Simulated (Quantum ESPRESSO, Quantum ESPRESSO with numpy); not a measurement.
Entries from a set of simulations; values are calculated unless marked as measured.

```
GaN (6H polytype, cell built by hand): band edges, effective masses and transpor
1.0
     3.17958    0.00000    0.00000
    -1.58979    2.75360    0.00000
     0.00000    0.00000   15.56595
Ga N
6 6
Direct
  0.00000 0.00000 0.00003
  0.33333 0.66667 0.16650
  0.66667 0.33333 0.33322
  0.00000 0.00000 0.50003
  0.66667 0.33333 0.66650
  0.33333 0.66667 0.83322
  0.00000 0.00000 0.12514
  0.33333 0.66667 0.29171
  0.66667 0.33333 0.45840
  0.00000 0.00000 0.62514
  0.66667 0.33333 0.79171
  0.33333 0.66667 0.95840
# method: DFT PBEsol, scalar-relativistic, plane waves, GBRV ultrasoft pseudopotentials
# program: Quantum ESPRESSO 7.5 and Quantum ESPRESSO with numpy post-processing
# settings of one run: cutoff 45 Ry, 9×9×2 k-mesh, fixed occupations, SCF threshold 1.00e-11 Ry
# cost: 6 runs, 19 min in all on 4 MPI ranks of Arm Neoverse V1, shared host (the runs of this entry)
# notes: Semilocal functionals usually give gaps that are too small, and light masses that are too light along with them. Spin–orbit coupling is left out, which can shift and split bands of the heavier elements. The cell was built by hand with ideal stacking and relaxed free-standing, without a substrate.
# gap: 1.786 eV, direct
# valence-band maximum: Γ
# conduction-band minimum: Γ
# electron masses (mₑ): 0.157, 0.162, 0.162
# hole masses along [100], from the top branch down (mₑ): 2.21, 0.155, 0.497
# hole masses along [001], from the top branch down (mₑ): 1.98, 1.98, 0.135
# Seebeck coefficient at 300 K, p-type 1e19 cm⁻³ (x, y, z): 410, 410, 389 µV/K
```

[Launcher and loader lines and one remark on files are left out of these logs.]

[Logs are printed without paths, hosts, clocks, repeated set-up lines and the standing remarks that a program may print on its own settings, such as how far it seeks lower states.]

[Hosts, paths, dates, database ids (printed as entryN), source tags and the programs' standing remarks are cut or masked in the printed files.]
